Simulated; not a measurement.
# ZrGeTe3 (built on the sites of a database entry of ZrPbO3): a soft mode frozen in, part 2 of 2

Wanted: the energy along a soft mode of ZrGeTe3 (built on the sites of a database entry of ZrPbO3) and the structure at the end.

DFT PBEsol, scalar-relativistic, plane waves, PAW.

So far, highest frequency on the path or at a solved wavevector (cm⁻¹): step 2 (response at finite wavevector) 222. Also lowest frequency on the path (cm⁻¹): step 2 -122.

The structure was built from a prototype and need not be the compound's stable phase.

**5. Energy along the mode, all amplitudes (two of the runs are shown above)**

An imaginary frequency means negative curvature, so the energy should fall and then rise again as anharmonic terms take over.

This step gave:

```yaml
depth_at_the_lowest_point_sampled: 152.7 meV/atom
largest_atomic_shift_at_that_point: 0.6 Å
```

The energy from the parent by largest atomic shift:

```csv
largest atomic shift (Å),energy from the parent (meV/atom)
0.000,0
0.040,-0.813
0.080,-3.25
0.140,-9.95
0.220,-24.3
0.320,-49.9
0.450,-93.4
0.600,-153
```

Displacement at unit largest shift by atom:

```csv
atom,x (Å),y (Å),z (Å),size
Zr1,0.000,-0.118,0.045,0.126
Zr2,0.000,0.118,-0.045,0.126
Ge3,0.000,-0.357,0.934,1.000
Ge4,0.000,0.357,-0.934,1.000
Te5,0.000,-0.388,0.148,0.415
Te6,0.000,0.388,-0.148,0.415
Te7,0.000,0.000,0.000,0.000
Te8,0.000,0.000,0.000,0.000
Te9,0.000,0.000,0.000,0.000
Te10,0.000,0.000,0.000,0.000
```

The lowest of the steps tried is the last one, at 0.6 Å, 153 meV/atom below the parent; the bottom of the well need not coincide with a step.

**6. Relaxing from the distorted cell**

Starting from the lowest point found, all atoms and the cell are let go, so that strain and other modes of the same symmetry can join in.

File input.yaml:

```yaml
crystal:
  lattice:
    - [-5.4945053089, 0.0, 0.0]
    - [0.0, -5.4945053089, -5.4945053089]
    - [0.0, -5.4945053089, 5.4945053089]
  atoms:
    - { symbol: Zr, position: [1.0, 1.0039905615, 0.0089160328] }
    - { symbol: Zr, position: [1.0, 0.4960094385, 0.4910839672] }
    - { symbol: Ge, position: [0.5, -0.0315443404, 0.5704788975] }
    - { symbol: Ge, position: [0.5, 0.5315443404, -0.0704788975] }
    - { symbol: Te, position: [0.5, 0.5131070228, 0.5292847625] }
    - { symbol: Te, position: [0.5, -0.0131070228, -0.0292847625] }
    - { symbol: Te, position: [0.0, 0.25, 0.75] }
    - { symbol: Te, position: [0.0, 0.75, 0.25] }
    - { symbol: Te, position: [1.0, 0.75, 0.75] }
    - { symbol: Te, position: [1.0, 0.25, 0.25] }
kpoints:
  mp_grid: { grid: [6, 4, 4] }
hamiltonian:
  xc: pbesol
scf:
  occupations: { method: methfessel_paxton, width: 0.15 }
output:
  forces: true
  stress: true
  eigenvalues: true
  write_density: true
  write_potential: true
  elf: true
  volumetric_format: npy
relax:
  adjacent_minimum: "off"
  f_tol: 0.002
  max_steps: 120
  cell: { stress_tol: 0.03 }
```

On the command line:

```
$ dft run input.yaml --threads 8 --pin off --max-ram 14336MiB --backend cpu --events-out ev --progress --plain --runs-dir out
```

Numbers of over 12 decimals in the logs are rounded to 6 here.

Log:

```text
[...]
Crystal: 10 atoms, lattice volume = 331.754 Å³
Basis set: ecut = 420 eV, 6455 PW (Γ), exchange–correlation on 80×108×108 points (8 copies of the dense FFT grid, shifted against one another)
Bands: 89, of which v1, the nominal top of the filled ones, is band 74 counted from 1 (73 counted from 0)
Symmetry: 4 space group operations
[...]
k-points: 40 of 96
[...]
SCF iter   1: F=—  HF=-58173.219689 eV  |F-HF|=—  |Δ(HF+E_count)|=         —  Δρ=2.74e-3  dr2=2.61e-2  ethr=1.77e-3  ⟨swp⟩=6.6  Hψ=14255  notcnv=0
[...]
SCF iter   7: F=-58173.213777 eV  HF=-58173.213777 eV  |F-HF|=1.93e-8  |Δ(HF+E_count)|=   5.31e-8  S|Δr|=    0.00e0  Δρ=2.76e-6  dr2=3.76e-8  ethr=6.76e-11  ⟨swp⟩=12.9  Hψ=28896  notcnv=0
SCF 1 converged in 7 iterations: F = -58173.213777 eV  dr2 = 3.76e-8
[...]
relax step   1: F+E_penalty+E_count = -58173.21377689 eV  Δ(F+E_penalty+E_count) = +0.000e0 eV  max|allowed force component| = 1.427e0 eV/Å  Δτ_max = 0.0000 Å  P = +0.531 GPa  Ω = 331.754 Å³  (7 SCF iters, dr2 threshold 1.00e-7 eV, accepted)
Crystal: 10 atoms, lattice volume = 340.255 Å³
Basis set: ecut = 420 eV, 6631 PW (Γ), exchange–correlation on 80×108×108 points (8 copies of the dense FFT grid, shifted against one another)
[...]
SCF iter   7: F=-58174.069443 eV  HF=-58174.069443 eV  |F-HF|=3.74e-8  |Δ(HF+E_count)|=   3.54e-7  S|Δr|=    0.00e0  Δρ=5.04e-6  dr2=1.20e-7  ethr=6.76e-10  ⟨swp⟩=15.3  Hψ=27928  notcnv=0
SCF 2 converged in 7 iterations: F = -58174.069443 eV  dr2 = 1.20e-7
relax step   2: F+E_penalty+E_count = -58174.06944292 eV  Δ(F+E_penalty+E_count) = -8.557e-1 eV  max|allowed force component| = 1.257e0 eV/Å  Δτ_max = 0.1947 Å  P = -0.126 GPa  Ω = 340.255 Å³  energy of the carried Pulay correction = -1.214e-3 eV  (7 SCF iters, dr2 threshold 1.00e-6 eV, accepted)
Crystal: 10 atoms, lattice volume = 340.714 Å³
Basis set: ecut = 420 eV, 6661 PW (Γ), exchange–correlation on 80×108×108 points (8 copies of the dense FFT grid, shifted against one another)
[...]
SCF iter   6: F=-58174.598164 eV  HF=-58174.598164 eV  |F-HF|=3.26e-7  |Δ(HF+E_count)|=   1.82e-6  S|Δr|=    0.00e0  Δρ=1.49e-5  dr2=6.18e-7  ethr=6.76e-10  ⟨swp⟩=15.4  Hψ=32978  notcnv=0
SCF 3 converged in 6 iterations: F = -58174.598164 eV  dr2 = 6.18e-7
relax step   3: F+E_penalty+E_count = -58174.59816398 eV  Δ(F+E_penalty+E_count) = -5.287e-1 eV  max|allowed force component| = 5.894e-1 eV/Å  Δτ_max = 0.1927 Å  P = +1.059 GPa  Ω = 340.714 Å³  energy of the carried Pulay correction = -1.279e-3 eV  (6 SCF iters, dr2 threshold 1.00e-6 eV, accepted)
[... from here on, the SCF cycles and remarks between the steps are left out ...]
relax step   4: F+E_penalty+E_count = -58175.06522749 eV  Δ(F+E_penalty+E_count) = -4.671e-1 eV  max|allowed force component| = 4.099e-1 eV/Å  Δτ_max = 0.1995 Å  P = +0.549 GPa  Ω = 347.971 Å³  energy of the carried Pulay correction = -2.289e-3 eV  (7 SCF iters, dr2 threshold 1.00e-6 eV, accepted)
relax step   5: F+E_penalty+E_count = -58175.15311897 eV  Δ(F+E_penalty+E_count) = -8.789e-2 eV  max|allowed force component| = 4.652e-1 eV/Å  Δτ_max = 0.2000 Å  P = -0.270 GPa  Ω = 353.733 Å³  energy of the carried Pulay correction = -3.077e-3 eV  (7 SCF iters, dr2 threshold 1.00e-6 eV, accepted)
relax step   6: F+E_penalty+E_count = -58175.11775262 eV  Δ(F+E_penalty+E_count) = +3.537e-2 eV  max|allowed force component| = 6.168e-1 eV/Å  Δτ_max = 0.1580 Å  P = +0.705 GPa  Ω = 351.564 Å³  energy of the carried Pulay correction = -2.782e-3 eV  (6 SCF iters, dr2 threshold 1.00e-6 eV, rejected (line search))
relax step   7: F+E_penalty+E_count = -58175.18024403 eV  Δ(F+E_penalty+E_count) = -2.713e-2 eV  max|allowed force component| = 1.520e-1 eV/Å  Δτ_max = 0.0542 Å  P = +0.187 GPa  Ω = 350.027 Å³  energy of the carried Pulay correction = -2.572e-3 eV  (11 SCF iters, accepted)
relax step   8: F+E_penalty+E_count = -58175.19384003 eV  Δ(F+E_penalty+E_count) = -1.360e-2 eV  max|allowed force component| = 6.020e-2 eV/Å  Δτ_max = 0.1000 Å  P = -0.026 GPa  Ω = 352.584 Å³  energy of the carried Pulay correction = -2.921e-3 eV  (6 SCF iters, dr2 threshold 1.00e-6 eV, accepted)
relax step   9: F+E_penalty+E_count = -58175.19517586 eV  Δ(F+E_penalty+E_count) = -1.336e-3 eV  max|allowed force component| = 3.871e-2 eV/Å  Δτ_max = 0.0507 Å  P = -0.131 GPa  Ω = 353.325 Å³  energy of the carried Pulay correction = -3.022e-3 eV  (6 SCF iters, dr2 threshold 2.26e-7 eV, accepted)
relax step  10: F+E_penalty+E_count = -58175.19613361 eV  Δ(F+E_penalty+E_count) = -9.578e-4 eV  max|allowed force component| = 9.715e-3 eV/Å  Δτ_max = 0.0127 Å  P = +0.004 GPa  Ω = 352.386 Å³  energy of the carried Pulay correction = -2.894e-3 eV  (5 SCF iters, dr2 threshold 9.36e-8 eV, accepted)
relax step  11: F+E_penalty+E_count = -58175.19623444 eV  Δ(F+E_penalty+E_count) = -1.008e-4 eV  max|allowed force component| = 6.794e-3 eV/Å  Δτ_max = 0.0048 Å  P = +0.007 GPa  Ω = 352.415 Å³  energy of the carried Pulay correction = -2.898e-3 eV  (6 SCF iters, dr2 threshold 5.90e-9 eV, accepted)
relax step  12: F+E_penalty+E_count = -58175.19625464 eV  Δ(F+E_penalty+E_count) = -2.021e-5 eV  max|allowed force component| = 1.198e-3 eV/Å  Δτ_max = 0.0024 Å  P = +0.001 GPa  Ω = 352.430 Å³  energy of the carried Pulay correction = -2.900e-3 eV  (5 SCF iters, dr2 threshold 2.88e-9 eV, accepted)
relax step  13: F+E_penalty+E_count = -58175.19625723 eV  Δ(F+E_penalty+E_count) = -2.589e-6 eV  max|allowed force component| = 8.972e-4 eV/Å  Δτ_max = 0.0020 Å  P = -0.000 GPa  Ω = 352.433 Å³  energy of the carried Pulay correction = -2.900e-3 eV  (7 SCF iters, accepted)
Basis set: ecut = 420 eV, 6891 PW (Γ), exchange–correlation on 80×108×120 points (8 copies of the dense FFT grid, shifted against one another)
[...]
SCF iter   9: F=-58175.199607 eV  HF=-58175.199607 eV  |F-HF|=7.28e-12  |Δ(HF+E_count)|=  5.82e-11  S|Δr|=    0.00e0  Δρ=3.03e-8  dr2=5.82e-12  ethr=1.00e-12  ⟨swp⟩=6.1  Hψ=15011  notcnv=0
SCF 14 converged in 9 iterations: F = -58175.199607 eV  dr2 = 5.82e-12
relax step  14: F+E_penalty+E_count = -58175.19960689 eV  Δ(F+E_penalty+E_count) = -3.350e-3 eV  max|allowed force component| = 1.093e-3 eV/Å  Δτ_max = 0.0000 Å  P = +0.003 GPa  Ω = 352.433 Å³  stress off target by 1.27e-2 GPa  SCF on the basis re-selected at this cell (its energy is not comparable with the rows above)  (9 SCF iters)
basis re-selected at this cell: Δ(F+E_penalty+E_count) = -3.350e-3 eV, ΔP = +0.003 GPa vs the last step (what re-selecting the basis moved, of the pressure what is left beyond the Pulay correction that the steps carried, after the strain that the cell walked since its last selection, with what the two solves' SCF thresholds leave and, on support functions, any second-order correction that the steps lacked; it is no measure of the basis error at this ecutwfc). The dense FFT grid was sized anew with the basis: this SCF ran on 40×54×60 points, the steps before it on 40×54×54, so part of this shift can come from that change (see relax.cell in the input reference). [rest of the remark cut]
SCF converged after 9 iterations
[...]
Free energy (F): -58175.199607 eV
[...]
Internal energy: -58175.202166 eV  (E = F + TS)
E sigma→0 (E₀):  -58175.200247 eV
Entropy (-TS):   0.002559 eV (0.256 meV/atom)
Fermi energy:    6.971614 eV
[...]
--- Forces (eV/Å), atoms counted from 1 ---
  atom   1  Zr     0.00000000     0.00002516     0.00085489
  atom   2  Zr     0.00000000    -0.00002516    -0.00085489
  atom   3  Ge     0.00000000    -0.00109282     0.00013889
  atom   4  Ge     0.00000000     0.00109282    -0.00013889
  atom   5  Te     0.00000000    -0.00008556     0.00071120
  atom   6  Te     0.00000000     0.00008556    -0.00071120
  atom   7  Te     0.00000000     0.00000000     0.00000000
  atom   8  Te     0.00000000     0.00000000     0.00000000
  atom   9  Te     0.00000000     0.00000000     0.00000000
  atom  10  Te     0.00000000     0.00000000     0.00000000
  max |Σ_I F_I| component: 1.08e-19 eV/Å
--- Stress (GPa, compression-positive) ---
       -0.003219      -0.000000       0.000000
       -0.000000       0.010331      -0.005044
        0.000000      -0.005044       0.002009
  P = ⅓ Tr σ = 0.0030 GPa (0.030 kbar)
--- Band table (eV; the first three rows and the last of 40) ---
  k-point 0: bands = [... 70 lower, 6.6126, 6.6479, 6.6800, 6.8667, 7.1016, 7.3643, 7.3981, 7.5136, ... 11 higher]
  k-point 1: bands = [... 70 lower, 6.0925, 6.1823, 6.5690, 6.9858, 7.0510, 7.5813, 7.6008, 7.7150, ... 11 higher]
  k-point 2: bands = [... 70 lower, 5.7034, 5.7104, 6.5762, 6.6447, 7.2189, 7.6089, 7.6247, 8.2170, ... 11 higher]
  k-point 39: bands = [... 70 lower, 5.2903, 5.4013, 6.4435, 6.9860, 7.4322, 7.4884, 7.7164, 7.8531, ... 11 higher]
--- Relaxed structure (13 steps of the walk, 12 accepted, 1 SCFs on fresh bases) ---
  F+E_penalty+E_count = -58175.19960689 eV   max|allowed force component| = 1.093e-3 eV/Å   (the final SCF, on the basis selected at the relaxed cell)
  cell:  # Å, volume = 352.4333 Å³
    - [-5.517182, 0.0, 0.0]
    - [0.0, -5.577467, -5.348550]
    - [0.0, -5.963382, 5.734465]
  atoms:
    - { symbol: Zr, position: [1.0, 1.015521, 0.015704] }
    - { symbol: Zr, position: [1.0, 0.484479, 0.484296] }
    - { symbol: Ge, position: [0.5, -0.083774, 0.641651] }
    - { symbol: Ge, position: [0.5, 0.583774, -0.141651] }
    - { symbol: Te, position: [0.5, 0.572150, 0.528105] }
    - { symbol: Te, position: [0.5, -0.072150, -0.028105] }
    - { symbol: Te, position: [0, 0.250000, 0.75] }
    - { symbol: Te, position: [0, 0.75, 0.250000] }
    - { symbol: Te, position: [1.0, 0.75, 0.75] }
    - { symbol: Te, position: [1.0, 0.25, 0.25] }
```

Run time: 2.9 min. Hardware: 8 threads of Arm Neoverse V2, shared host; peak memory 2 GiB; 22 min of CPU time.

The steps of the relaxation:

```csv
step,energy less that of the first step (eV),largest force component (eV/Å),pressure (GPa),volume (Å³)
1,0.0000,1.4273,0.53,331.75
2,-0.8557,1.2570,-0.13,340.26
3,-1.3844,0.5894,1.06,340.71
4,-1.8515,0.4099,0.55,347.97
5,-1.9393,0.4652,-0.27,353.73
6,-1.9040,0.6168,0.71,351.56
7,-1.9665,0.1520,0.19,350.03
8,-1.9801,0.0602,-0.03,352.58
9,-1.9814,0.0387,-0.13,353.33
10,-1.9824,0.0097,0.00,352.39
11,-1.9825,0.0068,0.01,352.42
12,-1.9825,0.0012,0.00,352.43
13,-1.9825,0.0009,0.00,352.43
14*,-1.9858,0.0011,0.00,352.43
```

Relaxation steps marked * repeat the geometry before them on a plane-wave basis chosen anew for their cell, so energy and pressure can jump there. Relaxation step 6 was tried and not accepted.

Forces are held to the 4 operations that the run works with; a distortion that breaks them can't arise in this run.

```csv
cell as run,before,after,change
a (Å),5.495,5.517,+0.4 %
b (Å),7.770,7.728,-0.6 %
c (Å),7.770,8.273,+6.5 %
α (°),90.00,87.68,-2.6 %
volume (Å³/atom),33.18,35.24,+6.2 %
```

The atoms that moved most (Å, as changes of fractional coordinates times the final cell):

```csv
atom,dx,dy,dz,length
Ge4,0.000,0.133,-0.687,0.700
Ge3,0.000,-0.133,0.687,0.700
Te6,0.000,0.322,0.323,0.456
Te5,0.000,-0.322,-0.323,0.456
Zr2,0.000,0.105,0.023,0.107
Zr1,0.000,-0.105,-0.023,0.107
```

The relaxed structure:

```cif
data_structure
_symmetry_space_group_name_H-M 'P 1'
_symmetry_Int_Tables_number 1
_cell_length_a 5.5172
_cell_length_b 7.7276
_cell_length_c 8.2732
_cell_angle_alpha 87.679
_cell_angle_beta 90.000
_cell_angle_gamma 90.000
_cell_volume 352.43
loop_
_atom_site_label
_atom_site_type_symbol
_atom_site_fract_x
_atom_site_fract_y
_atom_site_fract_z
_atom_site_occupancy
Zr1 Zr 0.00000 0.01552 0.01570 1
Zr2 Zr 0.00000 0.48448 0.48430 1
Ge3 Ge 0.50000 0.91623 0.64165 1
Ge4 Ge 0.50000 0.58377 0.85835 1
Te5 Te 0.50000 0.57215 0.52811 1
Te6 Te 0.50000 0.92785 0.97189 1
Te7 Te 0.00000 0.25000 0.75000 1
Te8 Te 0.00000 0.75000 0.25000 1
Te9 Te 0.00000 0.75000 0.75000 1
Te10 Te 0.00000 0.25000 0.25000 1
```

Numbers from this step:

| Item | Value |
| --- | --- |
| pressure | 0.003040 GPa |
| volume per atom | 35.24 Å³ |

ELF in the bc plane at fractional x = 0.000, with atoms of Zr and Te within 0.2 Å of it. It is the smooth field of the valence electrons, not physical close to the nuclei.

Ten even steps from '0' (0.01) to '9' (0.81), each cell a mean:
```
8983233210000122332279
8743677752001467776337
2246777774103777778632
1477544676214765457862
2676201467315752014773
2675100267425751003673
1576201477425763014663
1477545675213776446762
0268777753222478777751
0135777436886246776520
0001333259889412322100
0001222179239611211000
0024665259779525654210
0267888536887357887630
1477666753332577667762
2576423575224764225773
3675100367436751003674
3675100367436751003674
1377422567325764225762
3346766776213776667633
9854788874101577887448
6883356531000134663379
1594122100000001221387
```
Columns run along b (7.7 Å), rows up along c (8.3 Å). Atoms in or near the plane, at fractional coordinates: Zr at (0.02, 0.02), Zr at (0.48, 0.48), Te at (0.25, 0.75), Te at (0.75, 0.25), Te at (0.75, 0.75), Te at (0.25, 0.25).

Valence density in the bc plane at fractional x = 0.000, with atoms of Zr and Te within 0.2 Å of it. It is the smooth field of the valence electrons, not physical close to the nuclei.

Ten steps, logarithmic in the rise over the least value, from '_' (0 e/Å³) to '@' (16 e/Å³), each cell a mean:
```
##**++--....______________________....::==**
++++--::::......____________............::==
::::::::----::::..________..::::----::::..::
....::--==**++--::..______..--==**++--::....
....::==##@@%%**--....__..::==##%%%%++--::..
....::==%%@@@@##--::......::++%%@@@@##--::..
__..::==##%%%%**--::......::==##%%%%**--....
____..::==++++==--::......::--==++++--::..__
____....::----::::::::::::..::::--::::..____
________....::::::==++++==::..........______
__________....::==********--....____________
____________..::==********==....____________
________......::==**####**--::......________
______..::::::::--==++++==--::::::::....____
____..::--====--::::----::::----==--::....__
__..::--**####++--::......::==**####==::..__
....::==%%@@@@**--::......::++%%@@@@**--::..
....::==%%@@@@##--::......::==%%@@@@**--::..
....::--++####++::..____..::--++####++--::..
----::----==----::..______..::--====--::::--
**++==::::::::....__________....::::::::--++
##**++--......__________________......::++**
**##**--....________________________..::++##
```
Columns run along b (7.7 Å), rows up along c (8.3 Å). Atoms in or near the plane, at fractional coordinates: Zr at (0.02, 0.02), Zr at (0.48, 0.48), Te at (0.25, 0.75), Te at (0.75, 0.25), Te at (0.75, 0.75), Te at (0.25, 0.25).

Electrostatic potential energy in the bc plane at fractional x = 0.000, with atoms of Zr and Te within 0.2 Å of it. With pseudopotentials it is smooth inside the atoms' cores, unlike the true potential.

Ten even steps from '0' (-55 eV) to '9' (52 eV), each cell a mean:
```
0024556666666666655530
2245555566666655555543
4455444556666555445555
5554444455666544444555
5554688445665546884455
6554899645665547995455
6554688545555546884456
6654444455555544444556
6665544555445555445566
6666555543223555555666
6666665531001455666666
6666665530000355666666
6666655531001455566666
6665555543113455555666
6655444454444544444566
6554566445555545664456
6554799545555547995456
5554799545665547995455
5554466445666544664455
4455444455666554444554
1235555556666655555542
0024555666666666555420
0014556666666666655420
```
Columns run along b (7.7 Å; values clipped at the 3rd and 97th percentile), rows up along c (8.3 Å). Atoms in or near the plane, at fractional coordinates: Zr at (0.02, 0.02), Zr at (0.48, 0.48), Te at (0.25, 0.75), Te at (0.75, 0.25), Te at (0.75, 0.75), Te at (0.25, 0.25).

The distorted start has space group P2/m; the relaxation ends in P2/m.

**7. Summary of results**

| Quantity | Value |
| --- | --- |
| unstable mode of the parent | q = (0, -0.5, -0.5), 122i cm⁻¹ |
| depth at the lowest point sampled | 153 meV/atom |
| largest atomic shift at that point | 0.6 Å |
| space group reached (within 0.01 Å) | P2/m |
| energy gained over the parent (first relaxation, on the mesh of the frozen mode) | 351 meV/atom |
| volume per atom, phase reached | 35.2 Å³ |

**Reading.** Along this mode the structure falls into P2/m, 351 meV/atom below the parent. At the parent's cell the well is 152.7 meV/atom deep on the steps tried, with its lowest point at a shift of 0.6 Å. That is the last step tried, so the steps alone don't bracket the bottom of the well. Relaxing atoms and cell changes the gain by +198.63 meV/atom against the lowest step (energies at zero smearing). The modes of the phase reached were not computed on this path. Of the 6 patterns followed to their end from this parent, this one ends 117 meV/atom above the lowest, R3m. Another end point lies within 1 meV/atom; how such a difference moves with mesh and cutoff was not tested. Each path keeps the symmetry of its pattern, so a lower phase may lie along a pattern not tried. With no gap, or one that is small against the smearing, the frequencies hang on the k mesh and the smearing, most of all near Kohn anomalies. Spin-orbit coupling is left out, which can matter for the heavy elements here. A phonon run warned that its eigensolver left some bands unconverged in a pass. The starting cell was built on a prototype and not taken from a measurement, so the phase need not exist.

[Logs are printed without paths, hosts, clocks, repeated set-up lines and the standing remarks that a program may print on its own settings, such as how far it seeks lower states.]

[Hosts, paths, dates, database ids (printed as entryN), source tags and the programs' standing remarks are cut or masked in the printed files.]
